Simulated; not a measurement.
# AsP (puckered monolayer): band gap by G0W0 on PBEsol, part 2 of 2

Wanted: the gap of AsP (puckered monolayer) with a many-body correction, and the time that it takes.

PBEsol, then G0W0 on it, plane waves, PAW. Known limits of the many-body steps: finite bands, screening cutoff and k mesh; no spin-orbit coupling in G0W0; screening cutoff under 40 eV in some runs; crude mesh.

So far. Step 2 (Bands along the symmetry lines): Over mesh and path the gap is 0.399 eV, from k = (0.350, 0.000, 0.000) to k = Γ. The least direct gap found is 0.668 eV, at k = Γ. The program's warnings for this run: xc potential rough in thin density. Step 3 (One-shot GW): Over 6 of 9 irreducible mesh points the G0W0 gap is 1.280 eV, direct, at k = Γ. The PBEsol gap of this run on the mesh is 0.669 eV.

In doubt: masses and optical values from hybrid runs of this build are listed as unsure (in some of the runs), which bears on the screening that GW takes from such a start.

**4. Spin-orbit coupling in PBEsol**

This run has two-component orbitals with spin-orbit coupling.

This step: DFT, PBEsol with spin-orbit coupling, plane waves, PAW; PAW set soft_1.

The input, input.yaml:

```yaml
crystal:
  lattice:
    - [4.3684249849, 0.0, 0.0]
    - [0.0, 3.5070573248, 0.0]
    - [0.0, 0.0, 28.0]
  atoms:
    - { symbol: P, position: [0.0561186001, 0.0, 0.5382768935] }
    - { symbol: As, position: [0.4195760041, 0.5, 0.5427027093] }
    - { symbol: As, position: [0.5804239959, 0.5, 0.4572972907] }
    - { symbol: P, position: [0.9438813999, 0.0, 0.4617231065] }
  periodic: [true, true, false]
kpoints:
  mp_grid: { grid: [6, 8, 1] }
  band_path:
    path: [[0, 0, 0], [0.5, 0, 0], [0.5, 0.5, 0], [0, 0.5, 0], [0, 0, 0]]
    npoints: 10
hamiltonian:
  xc: pbesol
  pseudopotentials: { kind: paw_fr, paw: { folder: soft_1 }, xc_functional: pbe }
scf:
  occupations: { method: fermi_dirac, width: 0.02 }
  n_extra_bands: 10
magnetization:
  noncollinear: true
  spin_orbit: true
output:
  eigenvalues: true
```

Launch:

```console
$ dft run input.yaml --threads 4 --pin off --max-ram 17510MiB --backend cpu --events-out ev --progress --plain --runs-dir out
```

Numbers of over 12 decimals in the logs are rounded to 6 here.

Output:

```text
[...]
non-collinear run that drives no moment, with spin-orbit: no starting moment large enough to seed its density (crystal.atoms[].spin), no starting occupations that ask for one, no magnetisation constraint and no magnetic field, so the semilocal B_xc is pinned to zero
Crystal: 4 atoms, lattice volume = 428.969 Å³
Basis set: ecut = 420 eV, 8397 PW (Γ)
Bands: 50, of which v1, the nominal top of the filled ones, is band 40 counted from 1 (39 counted from 0)
Symmetry: 4 space group operations + 4 with time reversal
[...]
k-points: 20 of 48
Projection manifold: j_resolved (fully-relativistic pseudo-atomic orbitals)
[...]
SCF iter   1: F=—  HF=-11106.154735 eV  |F-HF|=—  |Δ(HF+E_count)|=         —  Δρ=1.48e-2  dr2=8.38e-1  dr2_m=0.00e0 (ungated)  ethr=2.07e-3  |M|=0.00e0 ∫|m|=0.00e0 μB  |m|>n=0.0e0 m-floor=0.0e0 τ_xc=0.0e0  β_m=0.30  ⟨swp⟩=1.4  Hψ=4162  notcnv=0
[...]
spin=Noncollinear: Resta preconditioning applied to the charge; magnetization (m_x, m_y, m_z) channels mix plain (no charge-response kernel on spin).
SCF iter   2: F=—  HF=-11106.012942 eV  |F-HF|=—  |Δ(HF+E_count)|=   1.42e-1  Δρ=1.02e-2  dr2=3.38e-1  dr2_m=0.00e0 (ungated)  ethr=2.07e-3  |M|=0.00e0 ∫|m|=0.00e0 μB  |m|>n=0.0e0 m-floor=0.0e0 τ_xc=0.0e0  β_m=0.55  ⟨swp⟩=2.4  Hψ=780  notcnv=0  defer=4
[...]
SCF iter   8: F=-11105.930699 eV  HF=-11105.930699 eV  |F-HF|=1.22e-8  |Δ(HF+E_count)|=   6.09e-7  Δρ=1.47e-6  dr2=1.15e-8  dr2_m=0.00e0 (ungated)  ethr=2.50e-10  |M|=0.00e0 ∫|m|=0.00e0 μB  |m|>n=0.0e0 m-floor=0.0e0 τ_xc=0.0e0  ⟨swp⟩=13.0  Hψ=2214  notcnv=0
SCF 1 converged in 8 iterations: F = -11105.930699 eV  dr2 = 1.15e-8
[...]
SCF converged after 8 iterations
Magnetization: |M| = 0.0000 μB,  M = (+0.0000, +0.0000, +0.0000) μB
Absolute magnetization: 0.0000 μB (∫|m|)
  site 0: m = (+0.0000, +0.0000, +0.0000) μB, |m| = 0.0000 μB  (R = 0.91 Å)
  site 1: m = (+0.0000, +0.0000, +0.0000) μB, |m| = 0.0000 μB  (R = 0.98 Å)
  site 2: m = (+0.0000, +0.0000, +0.0000) μB, |m| = 0.0000 μB  (R = 0.98 Å)
  site 3: m = (+0.0000, +0.0000, +0.0000) μB, |m| = 0.0000 μB  (R = 0.91 Å)
Free energy (F): -11105.930699 eV
[...]
Internal energy: -11105.930699 eV  (E = F + TS)
E sigma→0 (E₀):  -11105.930699 eV
Entropy (-TS):   -0.000000 eV (-0.000 meV/atom)
Fermi energy:    -4.239239 eV
[...]
--- Band table (eV; the first three rows and the last of 20) ---
  k-point 0: bands = [... 36 lower, -6.1468, -6.1468, -4.6882, -4.6882, -4.0256, -4.0256, -3.0035, -3.0035, ... 6 higher]
  k-point 1: bands = [... 36 lower, -6.4394, -6.4394, -4.8388, -4.8388, -3.8609, -3.8609, -2.2023, -2.2023, ... 6 higher]
  k-point 2: bands = [... 36 lower, -6.2784, -6.2784, -5.3065, -5.3065, -3.4115, -3.4115, -3.3245, -3.3245, ... 6 higher]
  k-point 19: bands = [... 36 lower, -6.3480, -6.3480, -6.1210, -6.1210, -2.3501, -2.3501, -1.9013, -1.9013, ... 6 higher]
  ° read free of the cell's end (the report's vacuum.weakly_bound_levels)
```

Run time: 69 s. Hardware: 4 threads of Arm Neoverse V1, shared host; peak memory 1.7 GiB; 4.5 min of CPU time.

Numbers from this step:

```
filled bands                    : 40
gap                             : 0.3970 eV
valence top at                  : k = (0.350, 0.000, 0.000)
conduction bottom at            : Γ
least direct gap                : 0.6625 eV
cell height                     : 28 Å
thickness between outer atoms   : 2.391 Å
ionisation potential (top face) : 4.423 eV
electron affinity (top face)    : 4.026 eV
```

Over mesh and path the gap is 0.397 eV, from k = (0.350, 0.000, 0.000) to k = Γ. The least direct gap found is 0.663 eV, at k = Γ. PBEsol+SOC against PBEsol: 0.397 − 0.399 = −0.002 eV. The runs also differ in mesh (4×6×1 and 6×8×1), so how much of this comes from spin-orbit coupling alone is not known.

**5. The runs together**

Each gap is the least one over the points named; times are wall times on shared hosts, not benchmarks. A G0W0 time includes the run's own self-consistent start. Rows marked * are further runs, not shown as steps, whose inputs differ from the G0W0 step on the same start in the columns given; solver thresholds can differ too. Rows marked ? have an edge level that the program doubts.

```csv
level,mesh,"files, cutoff","bands summed, screening",points,gap (eV),valence top,conduction bottom,least direct gap (eV),time
PBEsol,4×6×1,"soft_1 PAW, 420 eV",-,mesh and path,0.399,"(0.350, 0.000, 0.000)",Γ,0.668,5.7 s
PBEsol+SOC,6×8×1,"soft_1 PAW, 420 eV",-,mesh and path,0.397,"(0.350, 0.000, 0.000)",Γ,0.663,69 s
G0W0@PBEsol*?,4×4×1,"soft_1 PAW, 420 eV","156, 27 eV",6 of 9 irreducible mesh points,0.996,Γ,Γ,0.996,29 s
G0W0@PBEsol*,4×4×1,"soft_1 PAW, 420 eV","406, 54 eV",6 of 9 irreducible mesh points,1.170,Γ,Γ,1.170,2.1 min
G0W0@PBEsol,4×4×1,"soft_1 PAW, 420 eV","851, 90 eV",6 of 9 irreducible mesh points,1.280,Γ,Γ,1.280,9.6 min
G0W0@PBEsol*,6×8×1,"soft_1 PAW, 420 eV","406, 54 eV",10 of 20 irreducible mesh points,0.971,"(0.333, 0.000, 0.000)",Γ,1.244,7.2 min
G0W0@PBEsol*,2×2×1,"soft_1 PAW, 420 eV","406, 54 eV",all 4 irreducible mesh points,0.487,Γ,Γ,0.487,40 s
G0W0@PBEsol*,2×4×1,"soft_1 PAW, 420 eV","406, 54 eV",5 of 6 irreducible mesh points,0.935,Γ,Γ,0.935,70 s
```

**6. What came out**

- PBEsol gap over mesh and path: 0.399 eV, from k = (0.350, 0.000, 0.000) to k = Γ
- G0W0@PBEsol gap over 6 of 9 irreducible mesh points: 1.280 eV, direct, at k = Γ
- PBEsol+SOC gap over mesh and path: 0.397 eV
- GW settings: 4×4×1 mesh, 831 empty bands, screening to 90 eV, PAW set soft_1 files
- known limits: finite bands, screening cutoff and k mesh; no spin-orbit coupling in G0W0; screening cutoff under 40 eV in some runs; crude mesh

What this shows: Over 6 of 9 irreducible mesh points the G0W0 gap is 1.280 eV, direct, at k = Γ. The PBEsol gap of this run on the mesh is 0.669 eV. The two states that bound the G0W0 gap lie that far apart at the start, so the correction of the gap is 1.280 − 0.669 = +0.611 eV. The valence state moves by −5.045 − (−4.678) = −0.367 eV and the conduction state by −3.765 − (−4.009) = +0.244 eV, on the run's own scale; how far single levels stand from their limit in bands is not shown. Over mesh and path, PBEsol puts the valence top at k = (0.350, 0.000, 0.000), where no G0W0 correction was computed. The G0W0 gap over the whole zone is therefore not known from this run; at its settings it can only be equal to or under the 1.280 eV found, and no correction is carried over from another point. For the start itself the gap is 0.399 eV over mesh and path and 0.669 eV on the mesh of the G0W0 run, in runs that differ in mesh (4×6×1 and 4×4×1). From 156 bands and 27 eV to 851 bands and 90 eV the gap moves by 1.280 − 0.996 = +0.284 eV (rung by rung 0.996, 1.170, 1.280 eV); bands and screening cutoff rise together, so their parts are not told apart. An edge row is in doubt in the run with 156 bands, so no limit is drawn and it is not known. With the 6×8×1 mesh in place of the 4×4×1 mesh and all else as in the G0W0@PBEsol row with 406 bands, the gap differs by 0.971 − 1.170 = −0.199 eV, and that of the start by 0.444 − 0.669 = −0.225 eV; an edge lies at another k point, so this need not be the shift of one pair of states. With the 2×2×1 mesh in place of the 4×4×1 mesh and all else as in the G0W0@PBEsol row with 406 bands, the gap differs by 0.487 − 1.170 = −0.683 eV, and that of the start by 0.636 − 0.669 = −0.033 eV. With the 2×4×1 mesh in place of the 4×4×1 mesh and all else as in the G0W0@PBEsol row with 406 bands, the gap differs by 0.935 − 1.170 = −0.235 eV, and that of the start by 0.662 − 0.669 = −0.007 eV. G0W0 on other starts in this series, not shown as steps and not all at these settings: 1.722 eV on HSE06 (4×4×1, soft_1 PAW, 406 bands, 54 eV). PBEsol+SOC against PBEsol: 0.397 − 0.399 = −0.002 eV. The runs also differ in mesh (4×6×1 and 6×8×1), so how much of this comes from spin-orbit coupling alone is not known. What spin-orbit coupling does to the G0W0 levels was not computed, so no sum with the G0W0 gap is formed. The G0W0 runs are scalar-relativistic. G0W0 is shown with one set of atomic data (soft_1 PAW), so the error from the files is not known here. A screening cutoff under 40 eV is crude: G0W0@PBEsol with 156 bands at 27 eV. The 2×2×1 and 2×4×1 mesh is crude for this cell: the images of its supercell lie only 7 Å apart. Failed or unusable runs on PBEsol in this series, left out of the table: G0W0@PBEsol (4×4×1 mesh, soft_1 PAW files, 420 eV, 1527 empty bands) reached its time limit after 25 min.

[Paths, hosts, dates, memory and timing lines, banners, echoed tables and standing remarks are left out of the program output.]

[Logs are printed without paths, hosts, clocks, repeated set-up lines and the standing remarks that a program may print on its own settings, such as how far it seeks lower states.]

[Runs of the session that timed out or met a known fault of the program may be left out.]

[Cells called generated may have been cut or substituted from an entry of the Crystallography Open Database or the Materials Project.]

[Hosts, paths, dates, database ids (printed as entryN), source tags and the programs' standing remarks are cut or masked in the printed files.]
